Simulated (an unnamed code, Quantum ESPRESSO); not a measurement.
# 1T-NiSe2, 1 layer in an electric field, part 3 of 6

Wanted: polarisability and gap of 1T-NiSe2, 1 layer against a perpendicular field.

Quantum ESPRESSO 7.5; plane-wave DFT, PBE, GBRV ultrasoft pseudopotentials; geometry and cross-check by the unnamed code with PAW datasets.

So far. Step 3 (Ground state: no field): The run needed 21 iterations to bring the estimated error under 1e-09 Ry; the largest force on any atom, held or free, is 0.03 eV/Å. Step 4 (Potential by pp.x): The vacuum is flat to 0.1 meV/Å, so its level is well defined. Inside the slab the curve depends on the local part of the pseudopotentials; only the vacuum level has a meaning of its own.

## Step 5: Band structure: no field

The density is frozen and the levels are solved along a path.

f0.bands.in

```
&control
  prefix = 'f0.bands'
  outdir = './out'
  pseudo_dir = './pseudo'
  calculation = 'bands'
  tefield = .true.
  dipfield = .true.
/
&system
  ibrav = 0
  nat = 3
  ntyp = 2
  ecutwfc = 40
  ecutrho = 200
  occupations = 'smearing'
  smearing = 'fd'
  degauss = 0.004
  edir = 3
  emaxpos = 0.97
  eopreg = 0.04
  eamp = 0.0
  nbnd = 21
/
&electrons
  conv_thr = 1e-07
  mixing_beta = 0.4
  electron_maxstep = 120
  mixing_mode = 'local-TF'
/
ATOMIC_SPECIES
  Se  78.9710  se_pbe_v1.uspp.F.UPF
  Ni  58.6934  ni_pbe_v1.4.uspp.F.UPF
CELL_PARAMETERS angstrom
  3.53627978156853 -0.00000000000000 -0.00000000000000
  -1.76813989078426 3.06250812572763 -0.00000000000000
  -0.00000000000000 -0.00000000000000 19.24148403220000
ATOMIC_POSITIONS crystal
  Se  0.666666666667 0.333333333333 0.435450465809
  Ni  0.000000000000 0.000000000000 0.500000007526
  Se  0.333333333333 0.666666666667 0.564549526666
K_POINTS crystal_b
4
  0.0000000000 0.0000000000 0.0000000000 14
  0.5000000000 0.0000000000 0.0000000000 14
  0.3333333333 0.3333333333 0.0000000000 14
  0.0000000000 0.0000000000 0.0000000000 1
```

Command:

```console
> cp -r out/f0.save out/f0.bands.save
> cp out/f0.xml out/f0.bands.xml
> OMP_NUM_THREADS=1 mpirun -n 4 pw.x -nk 4 -in f0.bands.in > f0.bands.out
```

The log of the run:

```text
[banner, memory and clock lines left out]
Program PWSCF v.7.5 starts

          URL

     Presently no symmetry can be used with electric field

     Atomic positions and unit cell read from directory:
     ./out/f0.bands.save/

     G-vector sticks info

     bravais-lattice index     =            0
     lattice parameter (alat)  =       6.6826  a.u.
     unit-cell volume          =    1406.2387 (a.u.)^3
     number of atoms/cell      =            3
     number of atomic types    =            2
     number of electrons       =        30.00
     number of Kohn-Sham states=           21
     kinetic-energy cutoff     =      40.0000  Ry
     charge density cutoff     =     200.0000  Ry
     Exchange-correlation=  SLA  PW   PBX  PBC
                           (   1   4   3   4   0   0   0)

     celldm(1)=   6.682600  celldm(2)=   0.000000  celldm(3)=   0.000000
     celldm(4)=   0.000000  celldm(5)=   0.000000  celldm(6)=   0.000000

     crystal axes: (cart. coord. in units of alat)
               a(1) = (   1.000000  -0.000000  -0.000000 )
               a(2) = (  -0.500000   0.866025  -0.000000 )
               a(3) = (  -0.000000  -0.000000   5.441166 )

     reciprocal axes: (cart. coord. in units 2 pi/alat)
               b(1) = (  1.000000  0.577350  0.000000 )
               b(2) = (  0.000000  1.154701  0.000000 )
               b(3) = (  0.000000  0.000000  0.183784 )

     PseudoPot. # 1 for Se read from file:
     ./pseudo/se_pbe_v1.uspp.F.UPF
     Pseudo is Ultrasoft + core correction, Zval =  6.0
     Generated by new atomic code, or converted to UPF format
     Using radial grid of  877 points,  6 beta functions with:
                l(1) =   0
                l(2) =   0
                l(3) =   1
                l(4) =   1
                l(5) =   2
                l(6) =   2
     Q(r) pseudized with  8 coefficients,  rinner =    1.300   1.300   1.300
                                                       1.300   1.300

     PseudoPot. # 2 for Ni read from file:
     ./pseudo/ni_pbe_v1.4.uspp.F.UPF
     Pseudo is Ultrasoft + core correction, Zval = 18.0
     Generated by new atomic code, or converted to UPF format
     Using radial grid of  865 points,  6 beta functions with:
                l(1) =   0
                l(2) =   0
                l(3) =   1
                l(4) =   1
                l(5) =   2
                l(6) =   2
     Q(r) pseudized with 10 coefficients,  rinner =    0.980   0.980   0.980
                                                       0.980   0.980

     atomic species   valence    mass     pseudopotential
     Se                6.00    78.97100     Se( 1.00)
     Ni               18.00    58.69340     Ni( 1.00)

     No symmetry found

   Cartesian axes

     site n.     atom                  positions (alat units)
         1        Se     tau(   1) = (   0.5000000   0.2886751   2.3693581  )
         2        Ni     tau(   2) = (   0.0000000   0.0000000   2.7205829  )
         3        Se     tau(   3) = (  -0.0000000   0.5773503   3.0718075  )

     number of k points=    43  Fermi-Dirac smearing, width (Ry)=  0.0040
                       cart. coord. in units 2pi/alat
        k(    1) = (   0.0000000   0.0000000   0.0000000), wk =   0.0465116
        k(    2) = (   0.0357143   0.0206197   0.0000000), wk =   0.0465116
        k(    3) = (   0.0714286   0.0412393   0.0000000), wk =   0.0465116
        k(    4) = (   0.1071429   0.0618590   0.0000000), wk =   0.0465116
        k(    5) = (   0.1428571   0.0824786   0.0000000), wk =   0.0465116
        k(    6) = (   0.1785714   0.1030983   0.0000000), wk =   0.0465116
        k(    7) = (   0.2142857   0.1237179   0.0000000), wk =   0.0465116
        k(    8) = (   0.2500000   0.1443376   0.0000000), wk =   0.0465116
        k(    9) = (   0.2857143   0.1649572   0.0000000), wk =   0.0465116
        k(   10) = (   0.3214286   0.1855769   0.0000000), wk =   0.0465116
        k(   11) = (   0.3571429   0.2061965   0.0000000), wk =   0.0465116
        k(   12) = (   0.3928571   0.2268162   0.0000000), wk =   0.0465116
        k(   13) = (   0.4285714   0.2474358   0.0000000), wk =   0.0465116
        k(   14) = (   0.4642857   0.2680555   0.0000000), wk =   0.0465116
        k(   15) = (   0.5000000   0.2886751   0.0000000), wk =   0.0465116
        k(   16) = (   0.4880952   0.3092948   0.0000000), wk =   0.0465116
        k(   17) = (   0.4761905   0.3299144   0.0000000), wk =   0.0465116
        k(   18) = (   0.4642857   0.3505341   0.0000000), wk =   0.0465116
        k(   19) = (   0.4523810   0.3711537   0.0000000), wk =   0.0465116
        k(   20) = (   0.4404762   0.3917734   0.0000000), wk =   0.0465116
        k(   21) = (   0.4285714   0.4123930   0.0000000), wk =   0.0465116
        k(   22) = (   0.4166667   0.4330127   0.0000000), wk =   0.0465116
        k(   23) = (   0.4047619   0.4536324   0.0000000), wk =   0.0465116
        k(   24) = (   0.3928571   0.4742520   0.0000000), wk =   0.0465116
        k(   25) = (   0.3809524   0.4948717   0.0000000), wk =   0.0465116
        k(   26) = (   0.3690476   0.5154913   0.0000000), wk =   0.0465116
        k(   27) = (   0.3571429   0.5361110   0.0000000), wk =   0.0465116
        k(   28) = (   0.3452381   0.5567306   0.0000000), wk =   0.0465116
        k(   29) = (   0.3333333   0.5773503   0.0000000), wk =   0.0465116
        k(   30) = (   0.3095238   0.5361110   0.0000000), wk =   0.0465116
        k(   31) = (   0.2857143   0.4948717   0.0000000), wk =   0.0465116
        k(   32) = (   0.2619048   0.4536324   0.0000000), wk =   0.0465116
        k(   33) = (   0.2380952   0.4123930   0.0000000), wk =   0.0465116
        k(   34) = (   0.2142857   0.3711537   0.0000000), wk =   0.0465116
        k(   35) = (   0.1904762   0.3299144   0.0000000), wk =   0.0465116
        k(   36) = (   0.1666667   0.2886751   0.0000000), wk =   0.0465116
        k(   37) = (   0.1428571   0.2474358   0.0000000), wk =   0.0465116
        k(   38) = (   0.1190476   0.2061965   0.0000000), wk =   0.0465116
        k(   39) = (   0.0952381   0.1649572   0.0000000), wk =   0.0465116
        k(   40) = (   0.0714286   0.1237179   0.0000000), wk =   0.0465116
        k(   41) = (   0.0476190   0.0824786   0.0000000), wk =   0.0465116
        k(   42) = (   0.0238095   0.0412393   0.0000000), wk =   0.0465116
        k(   43) = (   0.0000000   0.0000000   0.0000000), wk =   0.0465116

     Dense  grid:    67003 G-vectors     FFT dimensions: (  32,  32, 180)

     Smooth grid:    48273 G-vectors     FFT dimensions: (  27,  27, 150)

     Check: negative core charge=   -0.000003

     The potential is recalculated from file :
[...]
-105.2620 -65.6666 -65.6650 -65.6206 -14.4832 -13.8592  -7.2593  -5.9651
    -4.9749  -4.7069  -3.7924  -3.4790  -3.3923  -3.1824  -2.8916  -0.3727
     0.1441   3.2251   4.9029   5.4156   5.8996

          k = 0.4643 0.2681 0.0000 (  6020 PWs)   bands (ev):

  -105.2620 -65.6668 -65.6650 -65.6206 -14.3500 -13.9039  -7.3881  -5.9822
    -4.9698  -4.6833  -3.6854  -3.4600  -3.3554  -3.3505  -3.0644  -0.3283
     0.1426   3.1748   4.9241   5.5636   6.0024

          k = 0.5000 0.2887 0.0000 (  6038 PWs)   bands (ev):

  -105.2620 -65.6668 -65.6650 -65.6206 -14.2940 -13.9296  -7.4323  -5.9873
    -4.9684  -4.6792  -3.6039  -3.4588  -3.4525  -3.2487  -3.2081  -0.3139
     0.1420   3.1586   4.9227   5.7172   5.8766

          k = 0.4881 0.3093 0.0000 (  6018 PWs)   bands (ev):

  -105.2620 -65.6668 -65.6650 -65.6206 -14.2917 -13.9284  -7.4270  -5.9880
    -4.9651  -4.6827  -3.6773  -3.4613  -3.4427  -3.2107  -3.1983  -0.3129
     0.1160   3.1875   4.9638   5.7269   5.8869

          k = 0.4762 0.3299 0.0000 (  6022 PWs)   bands (ev):

  -105.2620 -65.6668 -65.6650 -65.6206 -14.2849 -13.9250  -7.4111  -5.9904
    -4.9556  -4.6954  -3.8215  -3.4854  -3.4328  -3.1728  -3.1314  -0.3109
     0.0414   3.2725   5.0816   5.7565   5.9193

          k = 0.4643 0.3505 0.0000 (  6022 PWs)   bands (ev):

  -105.2620 -65.6668 -65.6651 -65.6206 -14.2737 -13.9196  -7.3848  -5.9943
    -4.9394  -4.7234  -3.9821  -3.5186  -3.4328  -3.1385  -3.0506  -0.3096
    -0.0705   3.4085   5.2599   5.8073   5.9784

          k = 0.4524 0.3712 0.0000 (  6014 PWs)   bands (ev):

  -105.2620 -65.6667 -65.6651 -65.6206 -14.2582 -13.9126  -7.3482  -6.0000
    -4.9164  -4.7797  -4.1316  -3.5574  -3.4373  -3.1010  -2.9813  -0.3113
    -0.2057   3.5871   5.4716   5.8814   6.0757

          k = 0.4405 0.3918 0.0000 (  6016 PWs)   bands (ev):

  -105.2620 -65.6667 -65.6652 -65.6206 -14.2386 -13.9046  -7.3018  -6.0075
    -4.8861  -4.8805  -4.2454  -3.6009  -3.4448  -3.0644  -2.9258  -0.3493
    -0.3185   3.7962   5.6782   5.9818   6.2312

          k = 0.4286 0.4124 0.0000 (  6016 PWs)   bands (ev):

  -105.2620 -65.6667 -65.6653 -65.6206 -14.2154 -13.8964  -7.2459  -6.0169
    -5.0297  -4.8484  -4.3130  -3.6491  -3.4543  -3.0315  -2.8838  -0.4881
    -0.3326   4.0207   5.8490   6.1106   6.4548

          k = 0.4167 0.4330 0.0000 (  6028 PWs)   bands (ev):

  -105.2620 -65.6666 -65.6654 -65.6206 -14.1887 -13.8887  -7.1813  -6.0283
    -5.2117  -4.8032  -4.3447  -3.7033  -3.4653  -3.0042  -2.8537  -0.6108
    -0.3548   4.2428   5.9870   6.2544   6.5292

          k = 0.4048 0.4536 0.0000 (  6016 PWs)   bands (ev):

  -105.2620 -65.6665 -65.6655 -65.6206 -14.1590 -13.8827  -7.1089  -6.0415
    -5.4066  -4.7502  -4.3550  -3.7646  -3.4774  -2.9831  -2.8340  -0.7088
    -0.3854   4.4438   6.1104   6.2976   6.5902

          k = 0.3929 0.4743 0.0000 (  6022 PWs)   bands (ev):

  -105.2620 -65.6665 -65.6656 -65.6206 -14.1269 -13.8795  -7.0303  -6.0565
    -5.5999  -4.6897  -4.3541  -3.8344  -3.4902  -2.9678  -2.8238  -0.7773
    -0.4244   4.6073   6.2294   6.2442   6.8254

          k = 0.3810 0.4949 0.0000 (  6010 PWs)   bands (ev):

  -105.2620 -65.6664 -65.6657 -65.6206 -14.0928 -13.8804  -6.9479  -6.0730
    -5.7806  -4.6221  -4.3475  -3.9125  -3.5029  -2.9562  -2.8218  -0.8143
    -0.4709   4.7238   6.2133   6.3464   7.1178

          k = 0.3690 0.5155 0.0000 (  6002 PWs)   bands (ev):

  -105.2620 -65.6663 -65.6657 -65.6206 -14.0574 -13.8866  -6.8661  -6.0909
    -5.9392  -4.5479  -4.3391  -3.9979  -3.5147  -2.9452  -2.8278  -0.8214
    -0.5241   4.7934   6.2269   6.4568   7.4281

          k = 0.3571 0.5361 0.0000 (  6017 PWs)   bands (ev):

  -105.2620 -65.6662 -65.6659 -65.6206 -14.0214 -13.8995  -6.7929  -6.1101
    -6.0640  -4.4684  -4.3320  -4.0876  -3.5247  -2.9320  -2.8412  -0.8025
    -0.5824   4.8262   6.2847   6.5451   7.5837

          k = 0.3452 0.5567 0.0000 (  6019 PWs)   bands (ev):

  -105.2620 -65.6662 -65.6660 -65.6206 -13.9854 -13.9204  -6.7413  -6.1392
    -6.1301  -4.3868  -4.3283  -4.1755  -3.5317  -2.9136  -2.8614  -0.7623
    -0.6438   4.8365   6.3786   6.5751   7.4653

          k = 0.3333 0.5774 0.0000 (  6009 PWs)   bands (ev):

  -105.2620 -65.6661 -65.6661 -65.6206 -13.9502 -13.9501  -6.7240  -6.1508
    -6.1507  -4.3302  -4.3301  -4.2313  -3.5343  -2.8880  -2.8879  -0.7062
    -0.7062   4.8376   6.4997   6.4997   7.4090

          k = 0.3095 0.5361 0.0000 (  6013 PWs)   bands (ev):

  -105.2620 -65.6662 -65.6659 -65.6206 -14.0397 -13.8850  -6.7549  -6.1918
    -6.0182  -4.4477  -4.3583  -4.0792  -3.5219  -2.9572  -2.8108  -0.8251
    -0.5675   4.8452   6.1108   6.7954   7.5288

          k = 0.2857 0.4949 0.0000 (  6011 PWs)   bands (ev):

  -105.2620 -65.6663 -65.6657 -65.6206 -14.1709 -13.8318  -6.7568  -6.2276
    -5.8007  -4.5589  -4.4259  -3.8763  -3.4834  -3.0373  -2.6955  -0.9217
    -0.4249   4.8783   5.6682   6.9566   7.1154

          k = 0.2619 0.4536 0.0000 (  6009 PWs)   bands (ev):

  -105.2620 -65.6664 -65.6655 -65.6206 -14.3405 -13.7953  -6.6727  -6.2497
    -5.5745  -4.6138  -4.5334  -3.6661  -3.4274  -3.1038  -2.5429  -0.9820
    -0.3119   4.9252   5.2813   6.3808   7.0924

          k = 0.2381 0.4124 0.0000 (  5997 PWs)   bands (ev):

  -105.2620 -65.6663 -65.6653 -65.6206 -14.5404 -13.7788  -6.4992  -6.2487
    -5.3748  -4.6723  -4.6102  -3.4514  -3.3886  -3.1076  -2.3588  -0.9963
    -0.2546   4.9450   4.9707   5.8695   6.5903

          k = 0.2143 0.3712 0.0000 (  6011 PWs)   bands (ev):

  -105.2621 -65.6662 -65.6652 -65.6207 -14.7593 -13.7834  -6.2554  -6.2172
    -5.2230  -4.8227  -4.5550  -3.3937  -3.2289  -3.0154  -2.1555  -0.9574
    -0.2666   4.7247   4.8638   5.4725   6.1233

          k = 0.1905 0.3299 0.0000 (  5991 PWs)   bands (ev):

  -105.2621 -65.6660 -65.6650 -65.6207 -14.9853 -13.8073  -6.1524  -5.9869
    -5.1380  -4.9316  -4.4591  -3.4059  -2.9907  -2.8684  -1.9511  -0.8599
    -0.3425   4.5118   4.6145   5.2309   5.7410

          k = 0.1667 0.2887 0.0000 (  6009 PWs)   bands (ev):

  -105.2621 -65.6657 -65.6649 -65.6208 -15.2073 -13.8468  -6.0568  -5.7960
    -5.1489  -4.8711  -4.3361  -3.4019  -2.7297  -2.7061  -1.7705  -0.7037
    -0.4560   4.2821   4.3024   5.0141   5.5146

          k = 0.1429 0.2474 0.0000 (  6001 PWs)   bands (ev):

  -105.2621 -65.6655 -65.6648 -65.6208 -15.4158 -13.8966  -5.9364  -5.7838
    -5.1703  -4.6288  -4.2004  -3.3734  -2.5441  -2.4427  -1.6480  -0.5575
    -0.4992   3.9572   4.0888   4.7404   5.4637

          k = 0.1190 0.2062 0.0000 (  6011 PWs)   bands (ev):

  -105.2621 -65.6652 -65.6647 -65.6208 -15.6032 -13.9510  -5.8826  -5.8001
    -5.1931  -4.3037  -4.0660  -3.3110  -2.3762  -2.1394  -1.6208  -0.5819
    -0.2704   3.6675   3.8820   4.4645   5.4401

          k = 0.0952 0.1650 0.0000 (  6015 PWs)   bands (ev):

  -105.2621 -65.6650 -65.6646 -65.6209 -15.7635 -14.0042  -6.0042  -5.6589
    -5.2248  -4.0195  -3.9444  -3.2021  -2.1752  -1.8737  -1.6632  -0.4898
    -0.0494   3.4200   3.6961   4.2170   5.2539

          k = 0.0714 0.1237 0.0000 (  6015 PWs)   bands (ev):

  -105.2621 -65.6648 -65.6646 -65.6209 -15.8924 -14.0511  -6.1140  -5.5253
    -5.2583  -3.8431  -3.8429  -3.0644  -1.9120  -1.8819  -1.5296  -0.2905
     0.1324   3.2162   3.5413   4.0065   4.9726

          k = 0.0476 0.0825 0.0000 (  6047 PWs)   bands (ev):

  -105.2622 -65.6647 -65.6645 -65.6210 -15.9865 -14.0875  -6.1983  -5.4137
    -5.2868  -3.7679  -3.7555  -2.9514  -2.0016  -1.6049  -1.3616  -0.0253
     0.2525   3.0578   3.4237   3.8391   4.6025

          k = 0.0238 0.0412 0.0000 (  6025 PWs)   bands (ev):

  -105.2622 -65.6645 -65.6645 -65.6210 -16.0439 -14.1106  -6.2508  -5.3385
    -5.3054  -3.7211  -3.7165  -2.8869  -2.0925  -1.3417  -1.2655   0.2183
     0.3081   2.9520   3.3469   3.7269   4.2838

          k = 0.0000 0.0000 0.0000 (  6025 PWs)   bands (ev):

  -105.2622 -65.6645 -65.6645 -65.6210 -16.0631 -14.1185  -6.2685  -5.3119
    -5.3119  -3.7055  -3.7055  -2.8667  -2.1256  -1.2354  -1.2354   0.3205
     0.3205   2.9138   3.3189   3.6866   4.1561

     XML data file, pseudopotentials, collected wavefunctions

[key lines of the parts left out:]
Dipole field          0.0000 Ry au,
```

This step gave:

```
conduction bottom, on the run's zero : -1.061 eV
gap by band count                    : 0.1743 eV
```

Band numbers count within the set of bands kept for display. The electronic bands at the labelled points (eV, zero at the highest filled level of the SCF mesh; v1 is the highest filled band, c1 the lowest empty one):

| point | v4 | v3 | v2 | v1 | c1 | c2 | c3 | c4 |
| --- | --- | --- | --- | --- | --- | --- | --- | --- |
| Γ | -1.63 | -0.89 | 0.00 | 0.00 | 1.56 | 1.56 | 4.15 | 4.55 |
| halfway | -2.15 | -1.40 | -0.92 | -0.69 | 0.25 | 1.41 | 5.05 | 5.35 |
| M | -2.22 | -2.22 | -2.01 | -1.97 | 0.92 | 1.38 | 4.39 | 6.16 |
| halfway | -2.47 | -2.23 | -1.77 | -1.62 | 0.62 | 0.88 | 5.48 | 7.22 |
| K | -3.00 | -2.30 | -1.65 | -1.65 | 0.53 | 0.53 | 6.07 | 7.74 |
| halfway | -2.17 | -1.49 | -1.47 | -0.54 | 0.53 | 0.78 | 5.52 | 5.54 |
| Γ | -1.63 | -0.89 | 0.00 | 0.00 | 1.56 | 1.56 | 4.15 | 4.55 |

Along this path the valence top lies at Γ and the conduction bottom between Γ and M.

## Step 6: Self-consistent run: field 0.1 V/Å

eamp is the field in Hartree atomic units (1 a.u. = 51.42 V/Å). With dipfield on, it is the field in the vacuum beside an isolated sheet. The run starts from the density of the one before.

f1.in

```
&control
  prefix = 'f1'
  outdir = './out'
  pseudo_dir = './pseudo'
  calculation = 'scf'
  tprnfor = .true.
  tefield = .true.
  dipfield = .true.
/
&system
  ibrav = 0
  nat = 3
  ntyp = 2
  ecutwfc = 40
  ecutrho = 200
  occupations = 'smearing'
  smearing = 'fd'
  degauss = 0.004
  edir = 3
  emaxpos = 0.97
  eopreg = 0.04
  eamp = 0.00194469
/
&electrons
  conv_thr = 1e-09
  mixing_beta = 0.4
  electron_maxstep = 120
  mixing_mode = 'plain'
  startingpot = 'file'
/
ATOMIC_SPECIES
  Se  78.9710  se_pbe_v1.uspp.F.UPF
  Ni  58.6934  ni_pbe_v1.4.uspp.F.UPF
CELL_PARAMETERS angstrom
  3.53627978156853 -0.00000000000000 -0.00000000000000
  -1.76813989078426 3.06250812572763 -0.00000000000000
  -0.00000000000000 -0.00000000000000 19.24148403220000
ATOMIC_POSITIONS crystal
  Se  0.666666666667 0.333333333333 0.435450465809
  Ni  0.000000000000 0.000000000000 0.500000007526
  Se  0.333333333333 0.666666666667 0.564549526666
K_POINTS automatic
  12 12 1 0 0 0
```

Command:

```console
> cp -r out/f0.save out/f1.save
> OMP_NUM_THREADS=1 mpirun -n 4 pw.x -nk 4 -in f1.in > f1.out
```

The log of the run:

```text
[banner, memory and clock lines left out]
Program PWSCF v.7.5 starts
[...]
number of electrons       =        30.00
     number of Kohn-Sham states=           19
     kinetic-energy cutoff     =      40.0000  Ry
     charge density cutoff     =     200.0000  Ry
[...]
number of k points=    74  Fermi-Dirac smearing, width (Ry)=  0.0040
[...]
Dense  grid:    67003 G-vectors     FFT dimensions: (  32,  32, 180)
[...]
The initial density is read from file :
[...]
negative rho (up, down):  1.176E-03 0.000E+00
[...]
Starting wfcs are   21 randomized atomic wfcs
[...]
negative rho (up, down):  1.173E-03 0.000E+00
[...]
estimated scf accuracy    <       0.01498434 Ry
[...]
negative rho (up, down):  1.161E-03 0.000E+00
[...]
estimated scf accuracy    <       0.30133191 Ry
[...]
negative rho (up, down):  1.169E-03 0.000E+00
[...]
estimated scf accuracy    <       0.00114901 Ry
[...]
negative rho (up, down):  1.172E-03 0.000E+00
[...]
estimated scf accuracy    <       0.00002976 Ry
[...]
negative rho (up, down):  1.173E-03 0.000E+00
[...]
estimated scf accuracy    <       0.00000089 Ry
[...]
negative rho (up, down):  1.174E-03 0.000E+00
[...]
estimated scf accuracy    <       0.00000010 Ry
[...]
negative rho (up, down):  1.175E-03 0.000E+00
[...]
estimated scf accuracy    <       0.00000002 Ry
[...]
negative rho (up, down):  1.175E-03 0.000E+00
[...]
estimated scf accuracy    <          8.0E-09 Ry
[...]
negative rho (up, down):  1.175E-03 0.000E+00
[...]
Computed dipole along edir(3) :
        Dipole                0.0556 Ry au,          0.1412 Debye
        Dipole field          0.0005 Ry au,
        E field amplitude [Ha a.u.]:  1.9447E-03
        Potential amp.        0.1011 Ry
        Total length         34.9067 bohr
[...]
the Fermi energy is    -1.1508 ev
!    total energy              =    -430.53453084 Ry
     estimated scf accuracy    <          7.7E-10 Ry
     smearing contrib. (-TS)   =      -0.00026731 Ry
     internal energy E=F+TS    =    -430.53426353 Ry
[...]
one-electron contribution =   -1516.37507630 Ry
     hartree contribution      =     759.55735060 Ry
     xc contribution           =     -94.87480869 Ry
     ewald contribution        =     421.15845936 Ry
     electric field correction =      -0.00018850 Ry
     convergence has been achieved in   9 iterations
     negative rho (up, down):  1.175E-03 0.000E+00
[...]
Total force =     0.001604     Total SCF correction =     0.000009
[...]
```

This step gave:

| Item | Value |
| --- | --- |
| free energy | -5857.7207 eV |
| energy at zero smearing | -5857.7189 eV |
| Fermi energy | -1.151 eV |
| dipole along the normal | 0.02940 e·Å |
| valence top, on the run's zero | -1.222 eV |
| conduction bottom, on the run's zero | -0.9816 eV |
| gap by band count | 0.2401 eV |

The dipole goes from 0.0000 to 0.0294 e Å, 0.2940 e Å per V/Å.

## Step 7: Potential by pp.x

f1.pot.in

```
&inputpp
  prefix = 'f1'
  outdir = './out'
  filplot = 'f1.pot.dat'
  plot_num = 11
/
```

Command:

```console
> OMP_NUM_THREADS=1 mpirun -n 4 pp.x -in f1.pot.in > f1.pot.out
```

Numbers from this step:

* slope of the potential above: 0.1001 eV/Å
* upper vacuum line continued to the top atoms, over the valence top: 4.910 eV
* slope of the potential below: 0.09990 eV/Å
* lower vacuum line continued to the bottom atoms, over the valence top: 5.153 eV

The slope in the vacuum is 0.100 eV/Å for an applied 0.10 V/Å, as it should be.

(Part 3 of 6 ends here.)

[Logs are printed without paths, hosts, clocks, repeated set-up lines and the standing remarks that a program may print on its own settings, such as how far it seeks lower states.]

[Hosts, paths, dates, database ids (printed as entryN), source tags and the programs' standing remarks are cut or masked in the printed files.]

[Maps of the electrostatic potential energy from the unnamed code leave out the sawtooth potential of an applied field or a dipole correction, so their vacuum need not be flat; planar profiles and work functions include it.]
